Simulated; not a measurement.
# P on Ti(0001): change of the work function, part 3 of 4

How does P on the fcc site change the work function of Ti(0001) as the layer fills?

Plane-wave DFT, PBE, built-in PAW.

So far, work function, upper face (eV): step 2 (the clean slab) 4.37; step 3 (37 atoms, coverage 0.111 ML, cell 3x3) 4.62.

## (4) Adsorbate added, k-mesh 6×6×1, coverage 0.25 ML

System of this step: P/Ti(0001). The cell holds 17 atoms: 16 Ti and 1 P. Cell: a = 5.900 Å, b = 5.900 Å, c = 27.080 Å, α = 90.0°, β = 90.0°, γ = 60.0°. Vacuum lies along c.

Another coverage, to see how the dipoles act on each other as their distance changes.

Input file input.yaml:

```yaml
crystal:
  lattice:
    - [5.9, 0.0, 0.0]
    - [2.95, 5.1095498824, 0.0]
    - [0.0, 0.0, 27.0804953599]
  atoms:
    - { symbol: Ti, position: [0.3333333333, 0.3333333333, 0.3323425174] }
    - { symbol: Ti, position: [0.0, 0.0, 0.4188365038] }
    - { symbol: Ti, position: [0.3333333333, 0.3333333333, 0.5078416635] }
    - { symbol: Ti, position: [0.0, 0.0, 0.587924204] }
    - { symbol: Ti, position: [0.3333333333, 0.8333333333, 0.3323425174] }
    - { symbol: Ti, position: [0.0, 0.5, 0.4188365038] }
    - { symbol: Ti, position: [0.3333333333, 0.8333333333, 0.5078416635] }
    - { symbol: Ti, position: [0.0, 0.5, 0.587924204] }
    - { symbol: Ti, position: [0.8333333333, 0.3333333333, 0.3323425174] }
    - { symbol: Ti, position: [0.5, 0.0, 0.4188365038] }
    - { symbol: Ti, position: [0.8333333333, 0.3333333333, 0.5078416635] }
    - { symbol: Ti, position: [0.5, 0.0, 0.587924204] }
    - { symbol: Ti, position: [0.8333333333, 0.8333333333, 0.3323425174] }
    - { symbol: Ti, position: [0.5, 0.5, 0.4188365038] }
    - { symbol: Ti, position: [0.8333333333, 0.8333333333, 0.5078416635] }
    - { symbol: Ti, position: [0.5, 0.5, 0.587924204] }
    - { symbol: P, position: [0.1666666667, 0.1666666667, 0.6676574826] }
kpoints:
  mp_grid: { grid: [6, 6, 1] }
hamiltonian:
  xc: pbe
scf:
  occupations: { method: fermi_dirac, width: 0.1 }
  convergence: { dr2_threshold: 1.0e-08 }
efield:
  axis: 3
  dipole_correction: true
  ramp_position: 0.97
  ramp_width: 0.06
relax:
  f_tol: 0.02
  max_steps: 60
  constraints: [{ sites: [0, 1, 4, 5, 8, 9, 12, 13] }]
output:
  dos: { projected: true, e_range: [-8, 4] }
  write_potential: true
  write_density: true
  volumetric_format: npy
  elf: true
```

Command:

```
$ dft run input.yaml --threads 4 --pin off --max-ram 16384MiB --backend cpu --events-out ev --progress --plain --runs-dir out
```

Numbers of over 12 decimals in the logs are rounded to 6 here.

The log of the run:

```text
[...]
Crystal: 17 atoms, lattice volume = 816.378 Å³
Basis set: ecut = 420 eV, 15823 PW (Γ), exchange–correlation on 80×80×384 points (8 copies of the dense FFT grid, shifted against one another)
Bands: 119, of which v1, the nominal top of the filled ones, is band 99 counted from 1 (98 counted from 0)
Symmetry: 6 space group operations
[...]
k-points: 7 of 36 (time reversal used)
[...]
SCF iter   1: F=—  HF=-40744.376847 eV  |F-HF|=—  |Δ(HF+E_count)|=         —  Δρ=5.53e-3  dr2=1.02e0  ethr=1.77e-3  p=-0.208 e·Å  D=-4.60e-2 V/Å  ΔV_dip=1.25 eV  dr2_dipole=1.69e-2  V_vac-E_F(+/−)=5.32/4.08 eV  ⟨swp⟩=9.7  Hψ=3932  notcnv=0
[...]
SCF iter  10: F=-40744.344786 eV  HF=-40744.344786 eV  |F-HF|=1.53e-8  |Δ(HF+E_count)|=   6.88e-8  Δρ=6.16e-7  dr2=3.98e-9  ethr=5.08e-12  p=-0.172 e·Å  D=-3.82e-2 V/Å  ΔV_dip=1.03 eV  dr2_dipole=1.27e-10  V_vac-E_F(+/−)=5.45/4.41 eV  ⟨swp⟩=11.4  Hψ=6009  notcnv=0
SCF 1 converged in 10 iterations: F = -40744.344786 eV  dr2 = 3.98e-9
[...]
relax step   1: F+E_penalty+E_count = -40744.34478561 eV  Δ(F+E_penalty+E_count) = +0.000e0 eV  max|allowed force component| = 3.015e0 eV/Å  Δτ_max = 0.0000 Å  (10 SCF iters, accepted)
[...]
SCF iter  10: F=-40744.977757 eV  HF=-40744.977757 eV  |F-HF|=5.70e-9  |Δ(HF+E_count)|=   6.29e-8  Δρ=3.98e-7  dr2=3.04e-9  ethr=5.08e-12  p=-0.137 e·Å  D=-3.04e-2 V/Å  ΔV_dip=0.82 eV  dr2_dipole=5.43e-10  V_vac-E_F(+/−)=5.23/4.41 eV  ⟨swp⟩=17.6  Hψ=7242  notcnv=0
SCF 2 converged in 10 iterations: F = -40744.977757 eV  dr2 = 3.04e-9
[...]
relax step   2: F+E_penalty+E_count = -40744.97775723 eV  Δ(F+E_penalty+E_count) = -6.330e-1 eV  max|allowed force component| = 1.616e0 eV/Å  Δτ_max = 0.1949 Å  (10 SCF iters, accepted)
[...]
SCF iter  10: F=-40745.152522 eV  HF=-40745.152522 eV  |F-HF|=6.21e-9  |Δ(HF+E_count)|=   1.82e-8  Δρ=3.39e-7  dr2=1.49e-9  ethr=5.08e-12  p=-0.108 e·Å  D=-2.40e-2 V/Å  ΔV_dip=0.65 eV  dr2_dipole=1.04e-10  V_vac-E_F(+/−)=5.06/4.41 eV  ⟨swp⟩=9.9  Hψ=5115  notcnv=0
SCF 3 converged in 10 iterations: F = -40745.152522 eV  dr2 = 1.49e-9
relax step   3: F+E_penalty+E_count = -40745.15252244 eV  Δ(F+E_penalty+E_count) = -1.748e-1 eV  max|allowed force component| = 1.348e-1 eV/Å  Δτ_max = 0.1947 Å  (10 SCF iters, accepted)
[...]
relax step   4: F+E_penalty+E_count = -40745.16788826 eV  Δ(F+E_penalty+E_count) = -1.537e-2 eV  max|allowed force component| = 5.381e-2 eV/Å  Δτ_max = 0.0780 Å  (9 SCF iters, accepted)
SCF iter   1: F=—  HF=-40745.171030 eV  |F-HF|=—  |Δ(HF+E_count)|=         —  Δρ=1.22e-3  dr2=8.32e-2  ethr=2.67e-4  p=-0.107 e·Å  D=-2.37e-2 V/Å  ΔV_dip=0.64 eV  dr2_dipole=1.95e-4  V_vac-E_F(+/−)=5.05/4.41 eV  ⟨swp⟩=2.1  Hψ=1329  notcnv=0
[...]
SCF iter   8: F=-40745.169181 eV  HF=-40745.169181 eV  |F-HF|=5.20e-9  |Δ(HF+E_count)|=   2.06e-8  Δρ=3.56e-7  dr2=3.20e-9  ethr=5.08e-12  p=-0.105 e·Å  D=-2.33e-2 V/Å  ΔV_dip=0.63 eV  dr2_dipole=3.40e-11  V_vac-E_F(+/−)=5.04/4.41 eV  ⟨swp⟩=10.4  Hψ=5459  notcnv=0
SCF 5 converged in 8 iterations: F = -40745.169181 eV  dr2 = 3.20e-9
relax step   5: F+E_penalty+E_count = -40745.16918138 eV  Δ(F+E_penalty+E_count) = -1.293e-3 eV  max|allowed force component| = 8.926e-3 eV/Å  Δτ_max = 0.0207 Å  (8 SCF iters, accepted)
[...]
SCF converged after 8 iterations
Free energy (F): -40745.169181 eV
[...]
Internal energy: -40744.212557 eV  (E = F + TS)
E sigma→0 (E₀):  -40744.690869 eV
Entropy (-TS):   -0.956624 eV (-56.272 meV/atom)
Fermi energy:    1.798040 eV
Dipole field:    D = -0.023296 V/Å  (p = -0.105103 e·Å, saw-weighted, corrected)
Work function:   Φ+ = 5.0416 eV   Φ− = 4.4107 eV
[...]
--- Forces (eV/Å), atoms counted from 1 ---
  atom   1  Ti    -0.01543762    -0.00891291     0.58401627
  atom   2  Ti     0.03962034     0.02287481    -0.61638689
  atom   3  Ti     0.00772982     0.00446281    -0.00292902
  atom   4  Ti    -0.00268080    -0.00154776    -0.00022210
  atom   5  Ti     0.00000000     0.01782583     0.58401627
  atom   6  Ti    -0.00000000    -0.04574963    -0.61638689
  atom   7  Ti     0.00000000    -0.00892563    -0.00292902
  atom   8  Ti    -0.00000000     0.00309553    -0.00022210
  atom   9  Ti     0.01543762    -0.00891291     0.58401627
  atom  10  Ti    -0.03962034     0.02287481    -0.61638689
  atom  11  Ti    -0.00772982     0.00446281    -0.00292902
  atom  12  Ti     0.00268080    -0.00154776    -0.00022210
  atom  13  Ti     0.00000000    -0.00000000     0.58488439
  atom  14  Ti    -0.00000000     0.00000000    -0.48808673
  atom  15  Ti     0.00000000    -0.00000000     0.00376075
  atom  16  Ti    -0.00000000     0.00000000     0.00135793
  atom  17  P      0.00000000     0.00000000     0.00461160
  max |Σ_I F_I| component: 3.73e-5 eV/Å
--- Band table (eV; the first three rows and the last of 7) ---
  k-point 0: bands = [... 95 lower, 1.9616, 2.0600, 2.0906, 2.2453, 2.2464, 2.2464, 2.4966, 2.4966, ... 16 higher]
  k-point 1: bands = [... 95 lower, 1.9423, 1.9527, 1.9979, 2.1140, 2.1319, 2.1597, 2.3233, 2.3562, ... 16 higher]
  k-point 2: bands = [... 95 lower, 1.7688, 1.7900, 1.8150, 1.8380, 1.9282, 1.9521, 1.9925, 2.0732, ... 16 higher]
  k-point 6: bands = [... 95 lower, 1.3640, 1.4218, 1.4900, 1.5074, 1.5086, 1.6737, 1.7578, 1.7749, ... 16 higher]
--- Relaxed structure (5 steps of the walk, 5 accepted, 0 SCFs on fresh bases) ---
  F+E_penalty+E_count = -40745.16918138 eV   max|allowed force component| = 8.926e-3 eV/Å
  atoms:
    - { symbol: Ti, position: [0.333333, 0.333333, 0.3323425174] }
    - { symbol: Ti, position: [2.6667121670171395e-17, 2.66671216701714e-17, 0.418837] }
    - { symbol: Ti, position: [0.336055, 0.336055, 0.507735] }
    - { symbol: Ti, position: [-0.00252231, -0.00252231, 0.588103] }
    - { symbol: Ti, position: [0.333333, 0.833333, 0.3323425174] }
    - { symbol: Ti, position: [5.551115123125783e-17, 0.5, 0.418837] }
    - { symbol: Ti, position: [0.336055, 0.827890, 0.507735] }
    - { symbol: Ti, position: [-0.00252231, 0.505045, 0.588103] }
    - { symbol: Ti, position: [0.833333, 0.333333, 0.3323425174] }
    - { symbol: Ti, position: [0.5, 2.66671216701714e-17, 0.418837] }
    - { symbol: Ti, position: [0.827890, 0.336055, 0.507735] }
    - { symbol: Ti, position: [0.505045, -0.00252231, 0.588103] }
    - { symbol: Ti, position: [0.833333, 0.833333, 0.3323425174] }
    - { symbol: Ti, position: [0.500000, 0.5, 0.418837] }
    - { symbol: Ti, position: [0.833333, 0.833333, 0.504979] }
    - { symbol: Ti, position: [0.500000, 0.5, 0.592092] }
    - { symbol: P, position: [0.166667, 0.166667, 0.650877] }
```

Elapsed: 1.9 min, on 4 threads of Arm Neoverse V1, shared host; peak memory 2.4 GiB; 7.6 min of CPU time.

The steps of the relaxation:

| step | energy less that of the first step (eV) | largest force component (eV/Å) |
| --- | --- | --- |
| 1 | 0.0000 | 3.0150 |
| 2 | -0.6330 | 1.6163 |
| 3 | -0.8077 | 0.1348 |
| 4 | -0.8231 | 0.0538 |
| 5 | -0.8244 | 0.0089 |

The run keeps the 6 symmetry operations that it works with, so distortions that break them were not tested.

The atoms that moved most (Å):

| atom | dx | dy | dz | length |
| --- | --- | --- | --- | --- |
| P17 | 0.000 | 0.000 | -0.454 | 0.454 |
| Ti16 | 0.000 | 0.000 | 0.113 | 0.113 |
| Ti15 | 0.000 | 0.000 | -0.078 | 0.078 |
| Ti7 | 0.000 | -0.028 | -0.003 | 0.028 |
| Ti11 | -0.024 | 0.014 | -0.003 | 0.028 |
| Ti3 | 0.024 | 0.014 | -0.003 | 0.028 |
| Ti12 | 0.022 | -0.013 | 0.005 | 0.026 |
| Ti8 | 0.000 | 0.026 | 0.005 | 0.026 |

The relaxed structure:

```xyz
17
Lattice="5.9000 0.0000 0.0000 2.9500 5.1095 0.0000 0.0000 0.0000 27.0805" Properties=species:S:1:pos:R:3
Ti    2.9500    1.7032    9.0000
Ti    0.0000    0.0000   11.3423
Ti    2.9741    1.7171   13.7497
Ti   -0.0223   -0.0129   15.9261
Ti    4.4250    4.2580    9.0000
Ti    1.4750    2.5548   11.3423
Ti    4.4250    4.2301   13.7497
Ti    1.4750    2.5806   15.9261
Ti    5.9000    1.7032    9.0000
Ti    2.9500    0.0000   11.3423
Ti    5.8759    1.7171   13.7497
Ti    2.9723   -0.0129   15.9261
Ti    7.3750    4.2580    9.0000
Ti    4.4250    2.5548   11.3423
Ti    7.3750    4.2580   13.6751
Ti    4.4250    2.5548   16.0342
P     1.4750    0.8516   17.6261
```

Numbers from this step:

* energy at zero smearing: -40744.6909 eV
* work function, upper face: 5.042 eV
* work function, lower face: 4.411 eV
* dipole along the normal: -0.1051 e·Å
* step between the vacuum levels: 0.6309 eV

The density of states has structure finer than the step of the table below, so its rows give means over 0.25 eV, whole bins alone (the curve runs from -8 to 0.81 eV). Peaks (eV: height): -1.200: 46.3, -0.810: 41.3, -0.750: 51.2, 0.150: 46.9, 0.270: 49.9, 0.660: 49.4, 0.780: 49.8.

Table of density of states by energy, zero at the Fermi level; means over each step:

| energy (eV) | density of states (states/eV a cell) |
| --- | --- |
| -6.00 | 0 |
| -5.75 | 0.0504 |
| -5.50 | 1.11 |
| -5.25 | 1.19 |
| -5.00 | 1.21 |
| -4.75 | 1.31 |
| -4.50 | 3.14 |
| -4.25 | 2.41 |
| -4.00 | 3.08 |
| -3.75 | 3.67 |
| -3.50 | 3.75 |
| -3.25 | 4.53 |
| -3.00 | 8.23 |
| -2.75 | 9.52 |
| -2.50 | 13.7 |
| -2.25 | 16.4 |
| -2.00 | 15.9 |
| -1.75 | 20.9 |
| -1.50 | 18.5 |
| -1.25 | 27.8 |
| -1.00 | 19.6 |
| -0.75 | 27.1 |
| -0.50 | 22.4 |
| -0.25 | 19.0 |
| 0.00 | 30.9 |
| 0.25 | 36.0 |
| 0.50 | 28.0 |

Projected DOS per atom over height of the atomic layer and energy from the Fermi level. Layers: Ti4 Ti4 Ti4 Ti4 P from below.

Values in states/eV, 22 rows by 5 columns, each cell a mean:
```
2.56 1.91 1.56 1.78 0.23
2.77 1.56 1.51 2.30 0.36
2.05 0.96 0.87 0.98 0.21
1.64 1.80 1.67 1.76 0.80
1.53 1.23 1.21 1.02 0.52
0.94 1.10 1.37 1.46 1.64
1.08 1.32 1.25 0.81 1.03
0.73 1.17 1.08 0.72 1.71
0.44 0.56 0.61 0.88 2.42
0.34 0.40 0.44 0.52 0.87
0.24 0.23 0.21 0.27 0.30
0.16 0.22 0.23 0.18 0.14
0.17 0.15 0.19 0.14 0.11
0.11 0.17 0.19 0.08 0.06
0.04 0.12 0.11 0.03 0.02
0.04 0.12 0.10 0.02 0.02
0.00 0.01 0.00 0.00 0.00
0.00 0.00 0.00 0.00 0.00
0.00 0.00 0.00 0.00 0.00
0.00 0.00 0.00 0.00 0.00
0.00 0.00 0.00 0.00 0.00
0.00 0.00 0.00 0.00 0.00
```
Columns: height of the atomic layer (Å) from 9 to 17.6 (not evenly spaced); rows upwards: energy from the Fermi level (eV) from -7.96 to 0.745.

Valence density in the ca plane at fractional y = 0.000, with atoms of Ti within 0.2 Å of it. It is the smooth field of the valence electrons, not physical close to the nuclei.

Values in units of 1e0 e/Å³, 9 rows by 16 columns, each cell a mean:
```
0.2 0.3 4.7 1.3 0.2 0.2 1.4 4.9 0.2 0.0 0.0 0.0 0.0 0.0 0.0 0.0
0.4 0.2 0.4 0.2 0.3 0.3 0.2 0.4 0.1 0.0 0.0 0.0 0.0 0.0 0.0 0.0
0.5 0.2 0.2 0.2 0.3 0.4 0.2 0.2 0.1 0.0 0.0 0.0 0.0 0.0 0.0 0.0
0.2 0.3 3.4 0.9 0.2 0.2 1.1 3.6 0.2 0.0 0.0 0.0 0.0 0.0 0.0 0.0
0.2 0.4 7.3 2.1 0.2 0.2 2.1 7.1 0.3 0.1 0.0 0.0 0.0 0.0 0.0 0.0
0.3 0.2 1.6 0.5 0.2 0.2 0.5 1.5 0.4 0.2 0.0 0.0 0.0 0.0 0.0 0.0
0.5 0.2 0.2 0.2 0.3 0.4 0.2 0.2 0.5 0.4 0.1 0.0 0.0 0.0 0.0 0.0
0.3 0.2 0.9 0.3 0.2 0.3 0.3 0.8 0.4 0.3 0.0 0.0 0.0 0.0 0.0 0.0
0.2 0.4 6.6 1.9 0.2 0.2 1.9 6.3 0.3 0.1 0.0 0.0 0.0 0.0 0.0 0.0
```
Columns run along c (16.0 Å, from fractional 0.33 to 0.92 of the cell), rows up along a (5.9 Å). Atoms in or near the plane, at fractional coordinates: Ti at (0.42, 0.00), Ti at (0.59, 0.00), Ti at (0.42, 0.50), Ti at (0.59, 0.51).

Electrostatic potential energy in the ca plane at fractional y = 0.000, with atoms of Ti within 0.2 Å of it. With pseudopotentials it is smooth inside the atoms' cores, unlike the true potential.

Values in eV, 9 rows by 16 columns, each cell a mean:
```
  1  -3 -31 -14   2   2 -15 -31  -3   6   7   7   7   7   7   7
 -8   1  -5   0  -5  -5  -1  -6   3   6   7   7   7   7   7   7
-11   1  -2   1  -6  -7   1  -2   3   6   7   7   7   7   7   7
  0  -2 -27 -11   1   1 -12 -28  -2   6   7   7   7   7   7   7
  3  -4 -35 -18   3   3 -19 -34  -5   5   7   7   7   7   7   7
 -2   0 -19  -6   0  -1  -6 -18  -2   2   6   7   7   7   7   7
-12   1   1   2  -5  -8   2   1  -4  -3   6   7   7   7   7   7
 -5   0 -13  -4  -1  -3  -4 -12  -2   1   6   7   7   7   7   7
  3  -4 -34 -17   3   3 -17 -33  -4   5   7   7   7   7   7   7
```
Columns run along c (16.0 Å, from fractional 0.33 to 0.92 of the cell; values clipped at the 3rd and 97th percentile), rows up along a (5.9 Å). Atoms in or near the plane, at fractional coordinates: Ti at (0.42, 0.00), Ti at (0.59, 0.00), Ti at (0.42, 0.50), Ti at (0.59, 0.51).

ELF in the ca plane at fractional y = 0.000, with atoms of Ti within 0.2 Å of it. It is the smooth field of the valence electrons, not physical close to the nuclei.

Ten even steps from '0' (0.00) to '9' (0.87), each cell a mean:
```
56752553642566774264372012211000000000000000
22342256422322343135641000000000000000000000
21123212123211112212222211000000000000000000
32125432344113212443334431000000000000000000
22124321234112212322223321000000000000000000
11232134212211123123421110000000000000000000
34541366632444564256662001100000000000000000
77752641552578884362173123332100000000000000
56752553642566774265462367764210000000000000
22342256422432344235533689986421000000000000
21123212123211112321126899998531000000000000
32124432345212212442258999998631000000000000
22124321234211212432247999998631000000000000
11232134213321123223324899987531000000000000
34542466632454564256652478875320000000000000
77752641552578884362273145543110000000000000
```
Columns run along c (16.0 Å, from fractional 0.33 to 0.92 of the cell), rows up along a (5.9 Å). Atoms in or near the plane, at fractional coordinates: Ti at (0.42, 0.00), Ti at (0.59, 0.00), Ti at (0.42, 0.50), Ti at (0.59, 0.51).

The relaxation took 5 steps and lowered the energy by 0.82 eV; the largest force on the free atoms ends at 0.0089 eV/Å.

By hand: a sheet of dipoles makes a step −p/(ε₀A) in the electron's potential. With e/ε₀ = 180.95 V·Å, p = -0.1051 e·Å and A = 30.15 Å², that is −180.95 × (-0.1051) / 30.15 = +0.631 eV, and the two vacuum levels of the run differ by +0.631 eV.

The covered face has 5.04 eV, +0.67 eV against the clean one; the bare back face has moved by -0.01 eV, a measure of how thin the slab is.

## (5) Adsorbate added, k-mesh 6×6×1, coverage 0.5 ML

System of this step: P/Ti(0001). The cell holds 18 atoms: 16 Ti and 2 P. Cell: a = 5.900 Å, b = 5.900 Å, c = 27.080 Å, α = 90.0°, β = 90.0°, γ = 60.0°. Vacuum lies along c.

Another coverage, to see how the dipoles act on each other as their distance changes.

input.yaml: that of step 4 with these lines changed.

```diff
@@ -23,2 +23,3 @@
     - { symbol: P, position: [0.1666666667, 0.1666666667, 0.6676574826] }
+    - { symbol: P, position: [0.6666666667, 0.1666666667, 0.6676574826] }
 kpoints:
```

The log of the run:

```text
[...]
Crystal: 18 atoms, lattice volume = 816.378 Å³
Basis set: ecut = 420 eV, 15823 PW (Γ), exchange–correlation on 80×80×384 points (8 copies of the dense FFT grid, shifted against one another)
Bands: 122, of which v1, the nominal top of the filled ones, is band 101 counted from 1 (100 counted from 0)
Symmetry: 4 space group operations
[...]
- { symbol: Ti, position: [0.83333333335, 0.833333, 0.332343] }
    - { symbol: Ti, position: [0.500000, 0.5, 0.4188365038] }
    - { symbol: Ti, position: [0.835345, 0.829309, 0.506152] }
    - { symbol: Ti, position: [0.497638, 0.504725, 0.591600] }
    - { symbol: P, position: [0.165778, 0.168445, 0.656683] }
    - { symbol: P, position: [0.665778, 0.168445, 0.656683] }
[key lines of the parts left out:]
SCF converged after 8 iterations
Free energy (F): -41501.719311 eV
Fermi energy:    1.872929 eV
Dipole field:    D = -0.041979 V/Å  (p = -0.189393 e·Å, saw-weighted, corrected)
Work function:   Φ+ = 5.5472 eV   Φ− = 4.4103 eV
```

It took 2.9 min on 4 threads; peak memory 2.8 GiB.

(Part 3 of 4 ends here.)

[Logs are printed without paths, hosts, clocks, repeated set-up lines and the standing remarks that a program may print on its own settings, such as how far it seeks lower states.]

[Hosts, paths, dates, database ids (printed as entryN), source tags and the programs' standing remarks are cut or masked in the printed files.]

[Maps of the electrostatic potential energy from the program leave out the sawtooth potential of an applied field or a dipole correction, so their vacuum need not be flat; planar profiles and work functions include it.]

[The density of states shown here was stored with 400 of the rows of the run's finer table, so its peaks can read low, often by over a quarter, or be missed, and its means over a window can be off by a tenth or more.]
